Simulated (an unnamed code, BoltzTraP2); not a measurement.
# KAgBr2 (invented, alpha-NaFeO2 type): band edges, effective masses and transport, part 2 of 3

Aim: where do the bands of KAgBr2 (invented, alpha-NaFeO2 type) have their extrema, how heavy are electrons and holes, and what Seebeck coefficient follows?

unnamed code; DFT PBEsol, scalar-relativistic, plane waves, PAW.

So far, gap on the ground-state mesh (eV): step 2 (a first look on a coarse mesh) 2.12; step 3 (relaxing cell and atoms) 2.09; step 4 (relaxing cell and atoms, k-mesh 9×9×9, smearing width 0.02 eV) 2.10. The relaxed cell has a = 4.313, c = 20.800 Å (conventional setting).

**5. Tight relaxation**

The runs that follow take small differences, which need a base closer to rest than an ordinary relaxation gives.

input.yaml reads:

```yaml
crystal:
  lattice:
    - [2.1562992744, 1.2449401217, 6.9332062806]
    - [-2.1562992744, 1.2449401217, 6.9332062806]
    - [0.0, -2.4898797779, 6.9332063642]
  atoms:
    - { symbol: K, position: [1.0, 0.0, 0.0] }
    - { symbol: Ag, position: [0.5, 0.5, 0.5] }
    - { symbol: Br, position: [0.2360992909, 0.2360992909, 0.2360992909] }
    - { symbol: Br, position: [0.7639007091, 0.7639007091, 0.7639007091] }
kpoints:
  mp_grid: { grid: [9, 9, 9] }
hamiltonian:
  xc: pbesol
scf:
  occupations: { method: fixed }
output:
  forces: true
  stress: true
  eigenvalues: true
  write_density: true
  write_potential: true
  elf: true
  volumetric_format: npy
relax:
  adjacent_minimum: "off"
  f_tol: 0.001
  max_steps: 60
  cell: { stress_tol: 0.01 }
```

Command:

```
$ dft run input.yaml --threads 2 --pin off --max-ram 5120MiB --backend cpu --events-out ev --progress --plain --runs-dir out
```

Numbers of over 12 decimals in the logs are rounded to 6 here.

Output:

```text
[...]
Crystal: 4 atoms, lattice volume = 111.672 Å³
Basis set: ecut = 420 eV, 2159 PW (Γ), FFT grids on a1−a2, a2, −a2+a3, exchange–correlation on 60×100×60 points (8 copies of the dense FFT grid, shifted against one another)
Bands: 26, of which v1, the nominal top of the filled ones, is band 21 counted from 1 (20 counted from 0)
Symmetry: 12 space group operations
[...]
k-points: 85 of 729
[...]
SCF iter   1: F=—  HF=-14515.121662 eV  |F-HF|=—  |Δ(HF+E_count)|=         —  Δρ=4.74e-3  dr2=2.57e-2  ethr=1.77e-3  ⟨swp⟩=5.6  Hψ=8150  notcnv=0  defer=246
[...]
SCF iter   7: F=-14515.115917 eV  HF=-14515.115917 eV  |F-HF|=5.12e-9  |Δ(HF+E_count)|=   1.05e-7  Δρ=1.88e-6  dr2=4.86e-9  ethr=2.38e-10  ⟨swp⟩=16.4  Hψ=19768  notcnv=0
SCF 1 converged in 7 iterations: F = -14515.115917 eV  dr2 = 4.86e-9
[...]
relax step   1: F+E_penalty+E_count = -14515.11591708 eV  Δ(F+E_penalty+E_count) = +0.000e0 eV  max|allowed force component| = 2.372e-4 eV/Å  Δτ_max = 0.0000 Å  P = +0.023 GPa  Ω = 111.672 Å³  (7 SCF iters, dr2 threshold 1.00e-7 eV, accepted)
Crystal: 4 atoms, lattice volume = 111.740 Å³
[...]
SCF iter   5: F=-14515.115917 eV  HF=-14515.115917 eV  |F-HF|=1.51e-10  |Δ(HF+E_count)|=  8.11e-10  Δρ=4.05e-7  dr2=1.79e-10  ethr=4.39e-12  ⟨swp⟩=7.0  Hψ=11772  notcnv=0
SCF 2 converged in 5 iterations: F = -14515.115917 eV  dr2 = 1.79e-10
relax step   2: F+E_penalty+E_count = -14515.11591679 eV  Δ(F+E_penalty+E_count) = +2.860e-7 eV  max|allowed force component| = 6.502e-4 eV/Å  Δτ_max = 0.0000 Å  P = +0.004 GPa  Ω = 111.740 Å³  energy of the carried Pulay correction = -7.232e-6 eV  (5 SCF iters, dr2 threshold 1.84e-9 eV, accepted)
[...]
SCF iter   5: F=-14515.115923 eV  HF=-14515.115923 eV  |F-HF|=3.64e-12  |Δ(HF+E_count)|=  7.28e-12  Δρ=3.51e-8  dr2=1.26e-12  ethr=1.00e-12  ⟨swp⟩=12.4  Hψ=13817  notcnv=0
SCF 3 converged in 5 iterations: F = -14515.115923 eV  dr2 = 1.26e-12
relax step   3: F+E_penalty+E_count = -14515.11592310 eV  Δ(F+E_penalty+E_count) = -6.309e-6 eV  max|allowed force component| = 6.513e-4 eV/Å  Δτ_max = 0.0000 Å  P = +0.004 GPa  Ω = 111.740 Å³  stress off target by 6.08e-3 GPa  SCF on the basis re-selected at this cell (its energy is not comparable with the rows above)  (5 SCF iters)
basis re-selected at this cell: Δ(F+E_penalty+E_count) = -6.309e-6 eV, ΔP = -0.000 GPa vs the last step (what re-selecting the basis moved, of the pressure what is left beyond the Pulay correction that the steps carried, after the strain that the cell walked since its last selection, with what the two solves' SCF thresholds leave and, on support functions, any second-order correction that the steps lacked; it is no m [...]
SCF converged after 5 iterations
Free energy (F): -14515.115923 eV
[...]
Internal energy: -14515.115923 eV  (E = F + TS)
E sigma→0 (E₀):  -14515.115923 eV
Fermi energy:    4.938804 eV
[...]
--- Forces (eV/Å), atoms counted from 1 ---
  atom   1  K      0.00000000     0.00000000     0.00000000
  atom   2  Ag     0.00000000     0.00000000     0.00000000
  atom   3  Br     0.00000000    -0.00000000    -0.00065129
  atom   4  Br     0.00000000     0.00000000     0.00065129
  max |Σ_I F_I| component: 0.00e0 eV/Å
--- Stress (GPa, compression-positive) ---
        0.006080      -0.000000      -0.000000
       -0.000000       0.006080      -0.000000
       -0.000000      -0.000000      -0.000100
  P = ⅓ Tr σ = 0.0040 GPa (0.040 kbar)
--- Band table (eV; the first three rows and the last of 85) ---
  k-point 0: bands = [... 17 lower, 3.5997, 3.8042, 4.8054, 4.8054, 7.0372, 9.4605, 11.0773, 12.0770, ... 1 higher]
  k-point 1: bands = [... 17 lower, 3.6072, 3.7745, 4.6882, 4.7865, 7.4771, 9.7357, 11.0599, 11.6459, ... 1 higher]
  k-point 2: bands = [... 17 lower, 3.5369, 3.6362, 4.4330, 4.7761, 8.3408, 10.1067, 10.7615, 11.5647, ... 1 higher]
  k-point 84: bands = [... 17 lower, 3.5112, 3.6885, 4.6899, 4.8764, 8.3591, 9.4762, 10.3968, 11.6065, ... 1 higher]
--- Relaxed structure (2 steps of the walk, 2 accepted, 1 SCFs on fresh bases) ---
[...]
cell:  # Å, volume = 111.7402 Å³
    - [2.156930, 1.245304, 6.933407]
    - [-2.156930, 1.245304, 6.933407]
    - [0, -2.490608, 6.933407]
  atoms:
    - { symbol: K, position: [1.0, 5.551115123125783e-17, 0.0] }
    - { symbol: Ag, position: [0.5, 0.5, 0.500000] }
    - { symbol: Br, position: [0.236099, 0.236099, 0.236099] }
    - { symbol: Br, position: [0.763901, 0.763901, 0.763901] }
```

The job ended after 9.2 s (2 threads of AMD EPYC 9R45, shared host; peak memory 0.56 GiB).

Little changed from the start: no atom moved by 0.005 Å and no cell edge by 0.1 %.

Numbers from this step:

```yaml
pressure: 0.004020 GPa
volume_per_atom: 27.94 Å³
gap_on_the_ground_state_mesh: 2.098 eV
direct_gap_on_the_ground_state_mesh: 2.232 eV
```

ELF in the ac plane of the cell as run, not the conventional one, at fractional y = 0.236, with atoms of Br within 0.2 Å of it. It is the smooth field of the valence electrons, not physical close to the nuclei.

Ten even steps from '_' (0.01) to '@' (0.87), each cell a mean:
```
____________..==**%%%%%%**::__--##%%##==..
..____________..::==++**++--__..==%%@@##==
==..____________....::::--::..__..++%%@@##
**--____________............______..++%%%%
##++..__________............________..==##
++++--__________....::::::..__________..--
..::::..________......::::::..______..____
________________......::::::::......::--::
==::______________......::::::::....--++**
%%##==..__________........::::::....::**%%
@@@@%%##--..________..........::....::++%%
@@@@@@@@%%++::________................==%%
@@@@%%@@@@@@**--__________............::**
%%@@**==##@@@@##--____________________..==
**@@##....++@@@@**::____________________..
--##@@++____++@@@@++..____________________
__==%%@@==__..##@@%%--____________________
__..==%%@@++..==@@@@##..____..____________
____..==%%@@##**%%@@%%==____::--..________
______..==##@@@@@@@@@@##::__::++++--..____
__________--**%%@@@@@@%%==__..++##**==..__
```
Columns run along a (7.4 Å), rows up along c (7.4 Å). Atoms in or near the plane, at fractional coordinates: Br at (0.24, 0.24).

Valence density in the ac plane of the cell as run, not the conventional one, at fractional y = 0.236, with atoms of Br within 0.2 Å of it. It is the smooth field of the valence electrons, not physical close to the nuclei.

Ten even steps from '_' (0.0 e/Å³) to '@' (1.1 e/Å³), each cell a mean:
```
______________..::----::..____..--++==::__
________________..........______..==**++::
..________________......__________::++**==
--..____________........____________::==++
--..____________....::....____________..--
....______________..::--::..____________..
__________________..::====--..____________
____________________..--++++--..__________
______________________..--++==::..____....
::....__________________..--==--........::
====::..__________________..::::::......--
**##**==::__________________............--
**@@@@%%**::____________________....__..::
==%%@@%%@@**--..________________________..
::**@@**++%%##--__________________________
__::##%%----%%**::________________________
__..--####--++@@**::______________________
____..--##%%**%%%%==..____________________
______..--##@@@@@@**::..__________________
________..::**%%@@##==..______......______
____________::==****==::______..----..____
```
Columns run along a (7.4 Å), rows up along c (7.4 Å). Atoms in or near the plane, at fractional coordinates: Br at (0.24, 0.24).

Electrostatic potential energy in the ac plane of the cell as run, not the conventional one, at fractional y = 0.236, with atoms of Br within 0.2 Å of it. With pseudopotentials it is smooth inside the atoms' cores, unlike the true potential.

Ten even steps from '0' (-59 eV) to '9' (10 eV), each cell a mean:
```
999999999999999987889
999999999999999988778
899999999999999998778
899999999999999999887
889999999999999999988
889999999988999999999
999999999998889999999
999999999998888999999
999999999999888999999
999999999999988899999
889999999999999899999
767899999999999999999
742479999999999999999
840026999999999999999
972001699999999999999
996000169999999999999
999500027999999999999
999850004899999999999
999996202799999999999
999999744689999889999
999999987789999888899
```
Columns run along a (7.4 Å; values clipped at the 3rd and 97th percentile), rows up along c (7.4 Å). Atoms in or near the plane, at fractional coordinates: Br at (0.24, 0.24).

**6. Bands over the whole zone**

A mesh of 18×18×18 points at fixed density shows where the extrema lie and feeds the interpolation.

input.yaml reads:

```yaml
crystal:
  lattice:
    - [2.1569299004, 1.2453042138, 6.9334072481]
    - [-2.1569299004, 1.2453042138, 6.9334072481]
    - [0.0, -2.4906079621, 6.9334073317]
  atoms:
    - { symbol: K, position: [1.0, 0.0, 0.0] }
    - { symbol: Ag, position: [0.5, 0.5, 0.5] }
    - { symbol: Br, position: [0.2360985182, 0.2360985182, 0.2360985182] }
    - { symbol: Br, position: [0.7639014818, 0.7639014818, 0.7639014818] }
kpoints:
  mp_grid: { grid: [9, 9, 9] }
  band_path:
    path:
      - [[0.0, 0.0, 0.0], [0.5, 0.5, 0.5], [0.81182701, 0.18817299, 0.5]]
      - [[0.5, -0.18817299, 0.18817299], [0.5, 0.0, 0.0], [0.0, 0.0, 0.0], [0.34408649, -0.34408649, 0.0]]
      - [[0.65591351, 0.0, 0.34408649], [0.5, 0.0, 0.5], [0.0, 0.0, 0.0]]
    npoints: 8
hamiltonian:
  xc: pbesol
scf:
  occupations: { method: gaussian, width: 0.01 }
  n_extra_bands: 10
output:
  eigenvalues: true
  boltztrap: { nscf_kmesh: [18, 18, 18] }
checkpoint:
  read: start.run
  write: ck
  compress: false
  write_wavefunctions: false
  write_every: 100000
```

Output:

```text
Warning: checkpoint.read: basis.xc_grid differs: saved 2, current 1 (points along each axis for each point of the dense box; where the key is left out runs that use forces, runs that use the stress, dielectric runs by a finite field, finite-displacement phonons, runs of phonons.displacement_patterns under a GGA or a meta-GGA, phonons by method: dfpt, dielectric runs by the response, runs on support functions, runs on [...]
Warning: checkpoint.read: basis.fft_grid_basis: the saved state records [[1, -1, 0], [0, 1, 0], [0, -1, 1]]; without it this run's FFT boxes would lie on [[1, 0, -1], [0, 1, -1], [0, 0, 1]]; this run lays them on the saved basis, on which the saved density and orbitals are stored
[...]
Crystal: 4 atoms, lattice volume = 111.740 Å³
Basis set: ecut = 420 eV, 2159 PW (Γ), FFT grids on a1−a2, a2, −a2+a3
Bands: 31, of which v1, the nominal top of the filled ones, is band 21 counted from 1 (20 counted from 0)
Symmetry: 12 space group operations
[...]
k-points: 85 of 729
[...]
SCF iter   2: F=-14515.115996 eV  HF=-14515.115996 eV  |F-HF|=6.91e-11  |Δ(HF+E_count)|=   5.88e-8  Δρ=4.55e-7  dr2=2.41e-10  ethr=1.54e-12  ⟨swp⟩=6.6  Hψ=10435  notcnv=0
SCF 1 converged in 2 iterations: F = -14515.115996 eV  dr2 = 2.41e-10
[...]
NSCF: frozen V_eff on 59 k-points
[...]
SCF converged after 2 iterations
Free energy (F): -14515.115996 eV
[...]
Internal energy: -14515.115996 eV  (E = F + TS)
E sigma→0 (E₀):  -14515.115996 eV
Fermi energy:    5.988071 eV
[...]
--- Band table (eV; the first three rows and the last of 85) ---
  k-point 0: bands = [... 17 lower, 3.5997, 3.8042, 4.8054, 4.8054, 7.0373, 9.4606, 11.0774, 12.0771, ... 6 higher]
  k-point 1: bands = [... 17 lower, 3.6072, 3.7745, 4.6882, 4.7865, 7.4771, 9.7357, 11.0599, 11.6459, ... 6 higher]
  k-point 2: bands = [... 17 lower, 3.5370, 3.6362, 4.4330, 4.7761, 8.3409, 10.1068, 10.7616, 11.5647, ... 6 higher]
  k-point 84: bands = [... 17 lower, 3.5112, 3.6885, 4.6899, 4.8764, 8.3591, 9.4762, 10.3968, 11.6066, ... 6 higher]
```

It took 16 s on 2 threads; peak memory 1.1 GiB.

This step gave:

```yaml
free_energy: -14515.1160 eV
```

Electronic bands along the path, in eV, zero at the Fermi level of the run; v1 is the highest filled band, c1 the lowest empty one:

| point | v4 | v3 | v2 | v1 | c1 | c2 | c3 | c4 |
| --- | --- | --- | --- | --- | --- | --- | --- | --- |
| Γ | -2.39 | -2.18 | -1.18 | -1.18 | 1.05 | 3.47 | 5.09 | 6.09 |
| halfway | -2.46 | -2.46 | -1.11 | -1.11 | 1.57 | 3.37 | 4.73 | 5.85 |
| T | -2.54 | -2.54 | -1.04 | -1.04 | 2.22 | 3.14 | 4.34 | 5.62 |
| halfway | -2.46 | -2.45 | -1.66 | -1.24 | 2.95 | 4.07 | 5.03 | 5.03 |
| H2 | -2.66 | -2.59 | -1.49 | -1.38 | 3.53 | 4.78 | 4.88 | 6.20 |
| jump to H0 | -2.66 | -2.59 | -1.49 | -1.38 | 3.53 | 4.78 | 4.88 | 6.20 |
| halfway | -2.76 | -2.56 | -1.45 | -1.43 | 3.38 | 4.57 | 5.39 | 5.59 |
| L | -2.94 | -2.79 | -1.46 | -1.14 | 3.19 | 3.86 | 5.26 | 5.97 |
| halfway | -2.49 | -2.40 | -1.59 | -1.21 | 2.55 | 4.11 | 4.74 | 5.73 |
| Γ | -2.39 | -2.18 | -1.18 | -1.18 | 1.05 | 3.47 | 5.09 | 6.09 |
| halfway | -2.62 | -2.30 | -1.46 | -1.42 | 2.90 | 4.45 | 4.49 | 5.54 |
| S0 | -2.63 | -2.62 | -1.50 | -1.39 | 3.52 | 4.87 | 4.90 | 6.02 |
| jump to S2 | -2.63 | -2.62 | -1.50 | -1.39 | 3.52 | 4.87 | 4.90 | 6.02 |
| halfway | -2.75 | -2.64 | -1.42 | -1.29 | 3.13 | 4.24 | 4.33 | 6.30 |
| F | -2.81 | -2.79 | -1.42 | -1.20 | 2.75 | 3.83 | 4.06 | 7.15 |
| halfway | -2.54 | -2.52 | -1.42 | -1.15 | 2.67 | 3.74 | 4.71 | 5.92 |
| Γ | -2.39 | -2.18 | -1.18 | -1.18 | 1.05 | 3.47 | 5.09 | 6.09 |

On this path the gap is indirect, 2.09 eV, with the valence top at T and the conduction bottom at Γ. The least direct gap is 2.23 eV.

**7. Effective masses**

Central differences along 13 directions give the curvature at each extremum. Two step lengths are used, which the caption names.

input.yaml, the sections that differ from step 6:

```yaml
kpoints:
  mp_grid: { grid: [9, 9, 9] }
output:
  eigenvalues: true
  eigenstates:
    kpoints:
      - [0.0, 0.0, 0.0]
      - [0.002746288, -0.002746288, 0.0]
      - [0.001585571, 0.001585571, -0.003171141]
      - [0.008827888, 0.008827888, 0.008827888]
      - [0.003063087, -0.000820751, -0.002242335]
      - [0.000820751, -0.003063087, 0.002242335]
      - [0.008184179, 0.00430034, 0.00624226]
      - [-0.00430034, -0.008184179, -0.00624226]
      [... 151 more points cut here ...]
# crystal, hamiltonian, scf, checkpoint: as in step 6
```

Output:

```text
[...]
Crystal: 4 atoms, lattice volume = 111.740 Å³
Basis set: ecut = 420 eV, 2159 PW (Γ), FFT grids on a1−a2, a2, −a2+a3
Bands: 31, of which v1, the nominal top of the filled ones, is band 21 counted from 1 (20 counted from 0)
Symmetry: 12 space group operations
[...]
k-points: 85 of 729
[...]
SCF iter   2: F=-14515.115996 eV  HF=-14515.115996 eV  |F-HF|=6.91e-11  |Δ(HF+E_count)|=   5.88e-8  Δρ=4.55e-7  dr2=2.41e-10  ethr=1.54e-12  ⟨swp⟩=6.6  Hψ=10435  notcnv=0
SCF 1 converged in 2 iterations: F = -14515.115996 eV  dr2 = 2.41e-10
[...]
SCF converged after 2 iterations
Free energy (F): -14515.115996 eV
[...]
Internal energy: -14515.115996 eV  (E = F + TS)
E sigma→0 (E₀):  -14515.115996 eV
Fermi energy:    5.988071 eV
[...]
--- Band table (eV; the first three rows and the last of 85) ---
  k-point 0: bands = [... 17 lower, 3.5997, 3.8042, 4.8054, 4.8054, 7.0373, 9.4606, 11.0774, 12.0771, ... 6 higher]
  k-point 1: bands = [... 17 lower, 3.6072, 3.7745, 4.6882, 4.7865, 7.4771, 9.7357, 11.0599, 11.6459, ... 6 higher]
  k-point 2: bands = [... 17 lower, 3.5370, 3.6362, 4.4330, 4.7761, 8.3409, 10.1068, 10.7616, 11.5647, ... 6 higher]
  k-point 84: bands = [... 17 lower, 3.5112, 3.6885, 4.6899, 4.8764, 8.3591, 9.4762, 10.3968, 11.6066, ... 6 higher]
```

Elapsed: 6 s, on 2 threads; peak memory 0.57 GiB.

This step gave:

- gap: 2.095 eV
- least direct gap at the extrema: 2.232 eV

Principal masses from central differences at 0.008 and 0.03 1/Å; none where several bands meet, where no mass tensor could be fitted or where the gap at the point is too small for a parabola. Band extrema:

| band | point | k1 | k2 | k3 | valleys in the zone | degeneracy | E - E_VBM (eV) | direct gap there (eV) | m1 (m_e) | m2 (m_e) | m3 (m_e) | DOS mass of one valley (m_e) | conductivity mass (m_e) | non-parabolicity (1/eV) |
| --- | --- | --- | --- | --- | --- | --- | --- | --- | --- | --- | --- | --- | --- | --- |
| conduction | Γ | 0 | 0 | 0 | 1 | 1 | 2.095 | 2.232 | 0.278 | 0.278 | 0.312 | 0.288 | 0.288 | - |
| valence | T | -0.5 | -0.5 | -0.5 | 1 | 2 | 0 | 3.269 | - | - | - | - | - | - |
| valence | L | 0 | 0 | -0.5 | 3 | 1 | -0.0909 | 4.322 | 0.627 | 2.76 | 18.6 | 3.18 | 1.49 | - |

Cartesian directions of the cell. Directional masses, by row:

| band | point | branch from the edge | offset from the edge (eV) | m along 100 (m_e) | m along 010 (m_e) | m along 001 (m_e) | m along 110 (m_e) | m along 101 (m_e) | m along 011 (m_e) | m along 111 (m_e) |
| --- | --- | --- | --- | --- | --- | --- | --- | --- | --- | --- |
| conduction | Γ | 1 | 0 | 0.277 | 0.277 | 0.311 | 0.278 | 0.294 | 0.294 | 0.288 |
| valence | T | 1 | 0 | 1.93 | 1.93 | 2.53 | 1.93 | 2.54 | 1.42 | 3.38 |
| valence | T | 2 | 0 | 0.441 | 0.441 | 2.53 | 0.441 | 0.718 | 0.922 | 0.548 |
| valence | L | 1 | 0 | 0.627 | 4.6 | 5.04 | 1.1 | 1.11 | 2.76 | 1.29 |

The band alignment (eV, zero at the valence-band maximum):

|  | energy (eV) |
| --- | --- |
| conduction Γ | 2.10 |
| valence T | 0.00 |
| valence T | 0.00 |
| valence L | -0.09 |

The refined gap is 2.095 eV, 4 meV under the value on the ground-state mesh, which misses an extremum.

[end of part 2 of 3]

[Launcher and loader lines and one remark on files are left out of these logs.]

[Logs are printed without paths, hosts, clocks, repeated set-up lines and the standing remarks that a program may print on its own settings, such as how far it seeks lower states.]

[Hosts, paths, dates, database ids (printed as entryN), source tags and the programs' standing remarks are cut or masked in the printed files.]
